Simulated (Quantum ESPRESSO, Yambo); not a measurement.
An input for Yambo 5.3.0 (CF (chair-type functionalised monolayer)):

```
HF_and_locXC
gw0
dyson
ppa
em1d
rim_cut
rim_w
RandQpts= 3000000
RandGvec= 100 RL
CUTGeo= "slab z"
RandGvecW= 9 RL
EXXRLvcs= 74 Ry
VXCRLvcs= 296 Ry
Chimod= "HARTREE"
% BndsRnXp
 1 | 71 |
%
NGsBlkXp= 10.5 Ry
% LongDrXp
 1 | 1 | 0 |
%
% GbndRnge
 1 | 71 |
%
DysSolver= "n"
ExtendOut
PPAPntXp= 27.21138 eV
% QPkrange
 1 | 12 | 3 | 17 |
%
```

```sh
OMP_NUM_THREADS=1 mpirun -n 8 yambo -F gw1.in -J gw1 -C gw1 > gw1.log
```

The stored states that it reads are on a 9×9×1 mesh. The cell holds 4 atoms: 2 C and 2 F. Cell: a = 2.607 Å, b = 2.607 Å, c = 15.000 Å, α = 90.0°, β = 90.0°, γ = 120.0°. Vacuum lies along c.

Q: Estimate wall time and host memory on 8 MPI ranks of Arm Neoverse V1, shared host.

It took 19 min; on shared hardware allow 9.3 min to 37 min. Peak host memory was 5.6 GiB.

The screening grows as filled bands × empty bands × pairs of k points, times the square of the screening basis for the matrix.

[Paths, hosts, dates, memory and timing lines, banners, echoed tables and standing remarks are left out of the program output.]

[Logs are printed without paths, hosts, clocks, repeated set-up lines and the standing remarks that a program may print on its own settings, such as how far it seeks lower states.]

[Runs of the session that timed out or met a known fault of the program may be left out.]

[Hosts, paths, dates, database ids (printed as entryN), source tags and the programs' standing remarks are cut or masked in the printed files.]

[This study's Quantum ESPRESSO runs used version 7.5.]
